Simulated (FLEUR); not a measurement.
# Magnetic state of 1 ML Co on Ag(111), fcc site, 2 substrate layers from several starts, part 2 of 3

Wanted: the moments of 1 ML Co on Ag(111), fcc site, 2 substrate layers and the energy of each order that was tried.

FLEUR MaX-R8.1; PBE; all-electron FLAPW film, Dirac cores, scalar-relativistic bands.

So far. Step 2 (Start 1: ferro +): After 47 cycles the largest moment stands at 1.98 μB.

## 4. Start 3: no spin polarisation

Without spin polarisation no moment can form, so the difference from the other runs is what forming moments gains.

The k list default-1 (kpts.xml, not shown) is a Γ-centred 12×12×1 mesh.

Contents of inp.xml:

```
<?xml version="1.0" encoding="UTF-8" standalone="no"?>
<fleurInput fleurInputVersion="0.39">
   <comment>
      CoAg2
   </comment>
   <calculationSetup>
      <cutoffs Kmax="3.6" Gmax="14.4" GmaxXC="14.4" numbands="0"/>
      <scfLoop itmax="120" minDistance="0.00002" maxIterBroyd="15" imix="Anderson" alpha="0.03" precondParam="0.0" spinf="2.0" sdNocoIR="T"/>
      <coreElectrons ctail="T" frcor="F" kcrel="0" coretail_lmax="0"/>
      <xcFunctional name="pbe" relativisticCorrections="F"/>
      <magnetism jspins="1"/>
      <soc l_soc="F" theta="0.0" phi="0.0" spav="F"/>
      <expertModes spex="0" secvar="F"/>
      <geometryOptimization l_f="F" forcealpha="1.0" forcemix="BFGS" epsdisp="0.00001" epsforce="0.00001"/>
      <ldaU l_linMix="F" mixParam="0.05" spinf="1.0"/>
   </calculationSetup>
   <cell>
      <bzIntegration valenceElectrons="51.0" mode="hist" fermiSmearingEnergy="0.00110248">
         <kPointListSelection listName="default-1"/>
         <xi:include xmlns:xi="http://www.w3.org/2001/XInclude" href="kpts.xml"> </xi:include>
      </bzIntegration>
      <xi:include xmlns:xi="http://www.w3.org/2001/XInclude" href="sym.xml"> </xi:include>
      <filmLattice scale="1.0" dVac="14.1" dTilda="16.6">
         <bravaisMatrixFilm>
            <row-1>    5.4592016751835271    -0.0000005234163420</row-1>
            <row-2>   -2.7296003842937093     4.7278075968099076</row-2>
         </bravaisMatrixFilm>
         <vacuumEnergyParameters vacuum="1" spinUp="-.25" spinDown="-.25"/>
         <vacuumEnergyParameters vacuum="2" spinUp="-.25" spinDown="-.25"/>
      </filmLattice>
   </cell>
   <atomSpecies>
      <species name="Silver (Ag)" element="Ag" atomicNumber="47">
         <mtSphere radius="2.42" gridPoints="801" logIncrement="0.016"/>
         <atomicCutoffs lmax="10" lnonsphr="8"/>
         <electronConfig flipSpins="F">
            <coreConfig>(1s1/2) (2s1/2) (2p1/2) (2p3/2) (3s1/2) (3p1/2) (3p3/2) (4s1/2) (3d3/2) (3d5/2)</coreConfig>
            <valenceConfig>(4p1/2) (4p3/2) (5s1/2) (4d3/2) (4d5/2)</valenceConfig>
            <stateOccupation state="(5s1/2)" spinUp="0.500000" spinDown="0.500000"/>
         </electronConfig>
         <energyParameters s="5" p="5" d="4" f="4"/>
         <lo type="SCLO" l="1" n="4" eDeriv="0"/>
      </species>
      <species name="Cobalt (Co)" element="Co" atomicNumber="27">
         <mtSphere radius="2.42" gridPoints="801" logIncrement="0.015"/>
         <atomicCutoffs lmax="10" lnonsphr="8"/>
         <electronConfig flipSpins="F">
            <coreConfig>(1s1/2) (2s1/2) (2p1/2) (2p3/2)</coreConfig>
            <valenceConfig>(3s1/2) (3p1/2) (3p3/2) (4s1/2) (3d3/2) (3d5/2)</valenceConfig>
            <stateOccupation state="(3d3/2)" spinUp="1.400000" spinDown="1.400000"/>
            <stateOccupation state="(3d5/2)" spinUp="2.100000" spinDown="2.100000"/>
         </electronConfig>
         <energyParameters s="4" p="4" d="3" f="4"/>
         <lo type="SCLO" l="0" n="3" eDeriv="0"/>
         <lo type="SCLO" l="1" n="3" eDeriv="0"/>
      </species>
   </atomSpecies>
   <atomGroups>
      <atomGroup species="Silver (Ag)">
         <filmPos label="                   1">.0000000000 .0000000000 -4.2281889144</filmPos>
         <force calculate="T" relaxXYZ="TTT"/>
      </atomGroup>
      <atomGroup species="Silver (Ag)">
         <filmPos label="                   2">-1.000/3.000 1.000/3.000 .2292357930</filmPos>
         <force calculate="T" relaxXYZ="TTT"/>
      </atomGroup>
      <atomGroup species="Cobalt (Co)">
         <filmPos label="                   3">1.000/3.000 -1.000/3.000 4.2281889144</filmPos>
         <force calculate="T" relaxXYZ="TTT"/>
      </atomGroup>
   </atomGroups>
   <output dos="F" band="F" slice="F">
      <bandDOS minEnergy="-.5*Htr" maxEnergy="0.5*Htr" sigma="0.015" storeEVData="T"/>
      <plotting iplot="0" polar="F">
         <plot TwoD="T" vec1="  1.0  0.0  0.0" vec2="  0.0  1.0  0.0" vec3="  0.0  0.0  1.0" zero="  0.0  0.0 -0.5" file="plot"/>
      </plotting>
      <moessbauerParams electricFieldGradient="F" isomerShift="F" coreHyperfine="F" valenceHyperfine="F"/>
   </output>
</fleurInput>
```

Contents of crystal.txt:

```
CoAg2
&input film=T cartesian=F /
2.88888511627  -0.00000027698  0.00000000000
-1.44444231826  2.50184803780  0.00000000000
0.00000000000  0.00000000000  1.00000000000
1.8897261246
1.0 1.0 1.0

3
47 0.00000000000  0.00000000000  -4.22818891441
47 0.66666666667  0.33333333333  0.22923579295
27 0.33333333333  0.66666666667  4.22818891441

&kpt div1=12 div2=12 div3=1 gamma=T /
```

Started as:

```console
> OMP_NUM_THREADS=1 inpgen -f crystal.txt > inpgen.log  # inp.xml is then edited as shown
> OMP_NUM_THREADS=1 mpirun -n 4 fleur_MPI > fleur.log
```

Log:

```text
[banner, memory and clock lines left out]
Welcome to FLEUR        (www.flapw.de)
      MaX-Release 8.1          (www.max-centre.eu)

 ========== k-point set info ==========
 Selected k-point list: default-1
 k-point list type: mesh
 0 x 0 x 0
 Number of k points: 20

 [... set-up left out ...]
 Iteration:     1   Distance:      47.67777257 me/bohr^3
 Iteration:     2   Distance:      10.84012789 me/bohr^3
 Iteration:     3   Distance:      14.85439767 me/bohr^3
 Iteration:     4   Distance:      14.36174449 me/bohr^3
 Iteration:     5   Distance:       6.98279661 me/bohr^3
[...]
<FermiEnergy value="-0.1840612765" units="Htr"/>
         [... left out ...]
         <totalEnergy value="   -12027.9890819878" units="Htr">
            <sumOfEigenvalues value="    -7222.4080767001">
               <coreElectrons value="-7165.3986902068"/>
               <valenceElectrons value="-57.0093864933"/>
            </sumOfEigenvalues>
         [... left out ...]
            <freeEnergy value="-12027.9903845546"/>
            <extrapolationTo0K value="-12027.9897332712"/>
         </totalEnergy>
         <densityConvergence units="me/bohr^3">
            <chargeDensity spin="1" distance="0.0000139425"/>
         </densityConvergence>
      </iteration>
```

The job ended after 44 s (4 MPI ranks of Arm Neoverse V2, shared host; peak memory 0.35 GiB).

Numbers from this step:

* free energy: -327298.2921 eV
* program's band gap on this mesh (in a metal only a level spacing): 0 eV
* final state: non-magnetic (no spin polarisation)

It lies 519 meV a seeded atom over the first start.

## 5. A faulty input

A slip in the input shows what the program catches and what it lets pass.

Contents of inp.xml:

```
<?xml version="1.0" encoding="UTF-8" standalone="no"?>
<fleurInput fleurInputVersion="0.39">
   <comment>
      CoAg2
   </comment>
   <calculationSetup>
      <cutoffs Kmax="3.6" Gmax="14.4" GmaxXC="14.4" numbands="0"/>
      <scfLoop itmax="60" minDistance="0.00002" maxIterBroyd="15" imix="Anderson" alpha="0.03" precondParam="0.0" spinf="2.0" sdNocoIR="T"/>
      <coreElectrons ctail="T" frcor="F" kcrel="0" coretail_lmax="0"/>
      <xcFunctional name="pbe" relativisticCorrections="F"/>
      <magnetism jspins="2"/>
      <soc l_soc="F" theta="0.0" phi="0.0" spav="F"/>
      <expertModes spex="0" secvar="F"/>
      <geometryOptimization l_f="F" forcealpha="1.0" forcemix="BFGS" epsdisp="0.00001" epsforce="0.00001"/>
      <ldaU l_linMix="F" mixParam="0.05" spinf="1.0"/>
   </calculationSetup>
   <cell>
      <bzIntegration valenceElectrons="51.0" mode="hist" fermiSmearingEnergy="0.07349864">
         <kPointListSelection listName="default-1"/>
         <xi:include xmlns:xi="http://www.w3.org/2001/XInclude" href="kpts.xml"> </xi:include>
      </bzIntegration>
      <xi:include xmlns:xi="http://www.w3.org/2001/XInclude" href="sym.xml"> </xi:include>
      <filmLattice scale="1.0" dVac="14.1" dTilda="16.6">
         <bravaisMatrixFilm>
            <row-1>    5.4592016751835271    -0.0000005234163420</row-1>
            <row-2>   -2.7296003842937093     4.7278075968099076</row-2>
         </bravaisMatrixFilm>
         <vacuumEnergyParameters vacuum="1" spinUp="-.25" spinDown="-.25"/>
         <vacuumEnergyParameters vacuum="2" spinUp="-.25" spinDown="-.25"/>
      </filmLattice>
   </cell>
   <atomSpecies>
      <species name="Silver (Ag)" element="Ag" atomicNumber="47">
         <mtSphere radius="2.42" gridPoints="801" logIncrement="0.016"/>
         <atomicCutoffs lmax="10" lnonsphr="8"/>
         <electronConfig flipSpins="F">
            <coreConfig>(1s1/2) (2s1/2) (2p1/2) (2p3/2) (3s1/2) (3p1/2) (3p3/2) (4s1/2) (3d3/2) (3d5/2)</coreConfig>
            <valenceConfig>(4p1/2) (4p3/2) (5s1/2) (4d3/2) (4d5/2)</valenceConfig>
            <stateOccupation state="(5s1/2)" spinUp="0.500000" spinDown="0.500000"/>
         </electronConfig>
         <energyParameters s="5" p="5" d="4" f="4"/>
         <lo type="SCLO" l="1" n="4" eDeriv="0"/>
      </species>
      <species name="Cobalt (Co2.001" element="Co" atomicNumber="27">
         <mtSphere radius="2.42" gridPoints="801" logIncrement="0.015"/>
         <atomicCutoffs lmax="10" lnonsphr="8"/>
         <electronConfig flipSpins="F">
            <coreConfig>(1s1/2) (2s1/2) (2p1/2) (2p3/2)</coreConfig>
            <valenceConfig>(3s1/2) (3p1/2) (3p3/2) (4s1/2) (3d3/2) (3d5/2)</valenceConfig>
            <stateOccupation state="(3d3/2)" spinUp="1.5005" spinDown="1.2995"/>
            <stateOccupation state="(3d5/2)" spinUp="3.0" spinDown="1.2"/>
         </electronConfig>
         <energyParameters s="4" p="4" d="3" f="4"/>
         <lo type="SCLO" l="0" n="3" eDeriv="0"/>
         <lo type="SCLO" l="1" n="3" eDeriv="0"/>
      </species>
   </atomSpecies>
   <atomGroups>
      <atomGroup species="Silver (Ag)">
         <filmPos label="                   1">.0000000000 .0000000000 -4.2281889144</filmPos>
         <force calculate="T" relaxXYZ="TTT"/>
      </atomGroup>
      <atomGroup species="Silver (Ag)">
         <filmPos label="                   2">-1.000/3.000 1.000/3.000 .2292357930</filmPos>
         <force calculate="T" relaxXYZ="TTT"/>
      </atomGroup>
      <atomGroup species="Cobalt (Co2.001">
         <filmPos label="                   3">1.000/3.000 -1.000/3.000 4.2281889144</filmPos>
         <force calculate="T" relaxXYZ="TTT"/>
      </atomGroup>
   </atomGroups>
   <output dos="F" band="F" slice="F">
      <bandDOS minEnergy="-.5*Htr" maxEnergy="0.5*Htr" sigma="0.015" storeEVData="T"/>
      <plotting iplot="0" polar="F">
         <plot TwoD="T" vec1="  1.0  0.0  0.0" vec2="  0.0  1.0  0.0" vec3="  0.0  0.0  1.0" zero="  0.0  0.0 -0.5" file="plot"/>
      </plotting>
      <moessbauerParams electricFieldGradient="F" isomerShift="F" coreHyperfine="F" valenceHyperfine="F"/>
   </output>
</fleurInput>
```

Contents of crystal.txt:

```
CoAg2
&input film=T cartesian=F /
2.88888511627  -0.00000027698  0.00000000000
-1.44444231826  2.50184803780  0.00000000000
0.00000000000  0.00000000000  1.00000000000
1.8897261246
1.0 1.0 1.0

3
47 0.00000000000  0.00000000000  -4.22818891441
47 0.66666666667  0.33333333333  0.22923579295
27 0.33333333333  0.66666666667  4.22818891441 : 2.001

&kpt div1=12 div2=12 div3=1 gamma=T /
```

Log:

```text
[banner, memory and clock lines left out]
Welcome to FLEUR        (www.flapw.de)
      MaX-Release 8.1          (www.max-centre.eu)

 ========== k-point set info ==========
 Selected k-point list: default-1
 k-point list type: mesh
 0 x 0 x 0
 Number of k points: 20

 [... set-up left out ...]
 Iteration:     1   Distance:      40.24943565 me/bohr^3
 Iteration:     2   Distance:      17.94280417 me/bohr^3
 Iteration:     3   Distance:      19.76648284 me/bohr^3
 Iteration:     4   Distance:      15.95541258 me/bohr^3
 Iteration:     5   Distance:      16.34211857 me/bohr^3
 Iteration:     6   Distance:      15.37387990 me/bohr^3
 Iteration:     7   Distance:      16.30129103 me/bohr^3
 Iteration:     8   Distance:       5.32754018 me/bohr^3
 Iteration:     9   Distance:       7.03554927 me/bohr^3
 Iteration:    10   Distance:       5.65917197 me/bohr^3
[... 19 iterations left out ...]
 Iteration:    30   Distance:       0.00221442 me/bohr^3
 Iteration:    31   Distance:       0.00219413 me/bohr^3
 Iteration:    32   Distance:       0.00192121 me/bohr^3
 Iteration:    33   Distance:       0.00158413 me/bohr^3
 Iteration:    34   Distance:       0.00128419 me/bohr^3
 Iteration:    35   Distance:       0.00031596 me/bohr^3
 Iteration:    36   Distance:       0.00031232 me/bohr^3
 Iteration:    37   Distance:       0.00007338 me/bohr^3
 Iteration:    38   Distance:       0.00006463 me/bohr^3
 Iteration:    39   Distance:       0.00001625 me/bohr^3

 ********************************************************************
 Run finished successfully
 Stop message:
   all done
 ********************************************************************

--- out.xml (last complete iteration) ---
<iteration numberForCurrentRun="   39" overallNumber="   39">
         [... left out ...]
         <bandgap value="0.0000001157" units="eV"/>
         <sumValenceSingleParticleEnergies value="-61.8022964693" units="Htr"/>
         <FermiEnergy value="-0.2166505270" units="Htr"/>
         [... left out ...]
         <magneticMomentsInMTSpheres units="muBohr">
            <globalMagMoment atomType="1" vec="0.00000   0.00000   0.00000"/>
            <globalMagMoment atomType="2" vec="0.00000   0.00000   0.00000"/>
            <globalMagMoment atomType="3" vec="0.00000   0.00000   0.00000"/>
         </magneticMomentsInMTSpheres>
         [... left out ...]
         <totalEnergy value="   -12027.5431143103" units="Htr">
            <sumOfEigenvalues value="    -7235.2027693835">
               <coreElectrons value="-7173.4004729142"/>
               <valenceElectrons value="-61.8022964693"/>
            </sumOfEigenvalues>
         [... left out ...]
            <freeEnergy value="-12028.6081446518"/>
            <extrapolationTo0K value="-12028.0756294811"/>
         </totalEnergy>
         <densityConvergence units="me/bohr^3">
            <chargeDensity spin="1" distance="0.0000085948"/>
            <chargeDensity spin="2" distance="0.0000100980"/>
            <overallChargeDensity distance="0.0000162525"/>
            <spinDensity distance="0.0000093560"/>
         </densityConvergence>
      </iteration>
```

Elapsed: 82 s, on 4 MPI ranks; peak memory 0.45 GiB; 5.4 min of CPU time.

The run converged, but its input is faulty, so its numbers are not to be trusted.

The fault in the input: a smearing of electronvolts.

The two runs compared:

| quantity | this run | first run | difference |
| --- | --- | --- | --- |
| largest moment (μB) | 0 | 1.9803 | -1.98 |
| magnetization (μB) | 0 | 1.8806 | -1.88 |
| free energy (eV) | -327315.10 | -327298.81 | -16.3 |

The two runs differ clearly in the largest moment: 0 μB against 1.98 μB.

So wide a smearing fills both spins alike and melts the moments; a tenth of an eV or less is usual.

## 6. The states side by side

Free energies are divided by the number of seeded atoms, so that cells of unlike size compare. Wavevectors q in the names are fractions of the primitive cell's reciprocal vectors.

Orders:

```csv
start,final state,typed order kept,energy over the lowest (meV a seeded atom),largest sphere moment (μB),net moment (μB a primitive cell),mesh matched,CPU time (s)
ferro +,ferromagnetic,yes,0,1.98,1.881,yes,381.8
no spin polarisation,non-magnetic,-,519.2,0,0,yes,174.2
```

(Part 2 of 3 ends here.)

[Logs and program files are shortened in this print: banners, set-up blocks, solver, clock and traceback lines can be left out without a mark of their own.]

[Logs are printed without paths, hosts, clocks, repeated set-up lines and the standing remarks that a program may print on its own settings, such as how far it seeks lower states.]

[Hosts, paths, dates, database ids (printed as entryN), source tags and the programs' standing remarks are cut or masked in the printed files.]

[Where a cell is said to come from a database of computed structures, the database is the Materials Project.]
